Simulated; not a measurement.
## TePtS monolayer, Janus: energy less the reference against strain, fitted and tested on a withheld row

System: TePtS monolayer, Janus, 1 Pt, 1 S and 1 Te in the cell. From the study “TePtS monolayer, Janus under uniaxial strain along a, the zigzag direction, with the width clamped”.

Method: DFT PBE, scalar-relativistic, plane waves, PAW; PAW set soft_1. Settings shared by all rows: cutoff 420 eV. The width is clamped, so the contraction across the strain that a free sheet shows is left out. Spin-orbit coupling is left out, which can matter for the heavy elements here. The starting cell was built on a prototype and not taken from a measurement. Only the zone centre was solved, so an instability at another wavevector cannot show here.

Energies are extrapolated to zero smearing, and E0 is that at rest; the cell is clamped and the atoms are relaxed.

Results; the value marked ? is withheld:

| strain (%) | energy less the reference (meV/atom) |
| --- | --- |
| -3 | 7.75 |
| -2 | 3.43 |
| -1 | 0.85 |
| 0 | 0.00 |
| 1 | 0.84 |
| 2 | ? |
| 3 | 7.43 |
| 4 | 13.08 |
| 5 | 20.23 |

**Question.** What energy less the reference should the row at strain = 2 % hold? Fit a suitable law to the other rows.

**Law.** Counted from rest, the energy starts with the square of the strain, and a cubic term holds the first anharmonic part. In symbols, E = c2 x² + c3 x³, x in %, with energy less the reference in meV/atom.

**Fit.** Least squares on 7 rows gives c2 = 0.84274 and c3 = -0.0065798.

| strain (%) | computed | fit | computed − fit |
| --- | --- | --- | --- |
| -3 | 7.75 | 7.762 | -0.012 |
| -2 | 3.43 | 3.424 | 0.006 |
| -1 | 0.85 | 0.849 | 0.001 |
| 1 | 0.84 | 0.836 | 0.004 |
| 3 | 7.43 | 7.407 | 0.023 |
| 4 | 13.08 | 13.063 | 0.017 |
| 5 | 20.23 | 20.246 | -0.016 |

The cubic term is negative, so stretching costs less than compression of the same size.

**Prediction.** At strain = 2 % the law predicts 3.318 meV/atom. The computed value is 3.33 meV/atom, 0.012 above the prediction. The row lies between fitted rows, so this is an interpolation. The miss is about equal to the rms residual of the fit, 0.014.

Wall times in the study that this comes from, which may hold more runs than are used here (PBE, TePtS, 3 atoms, cutoff 420 eV), all on 4 threads of Arm Neoverse V1, shared host:

| run | k-mesh | runs | wall time |
| --- | --- | --- | --- |
| cell relaxation | 6×6×1 | 1 | 14 s |
| cell relaxation | 9×9×1 | 2 | 14 to 20 s each |
| DFPT phonons | 9×9×1 | 9 | 58 to 90 s each |
| relaxation of atoms | 9×9×1 | 8 | 34 to 40 s each |

[Hosts, paths, dates, database ids (printed as entryN), source tags and the programs' standing remarks are cut or masked in the printed files.]
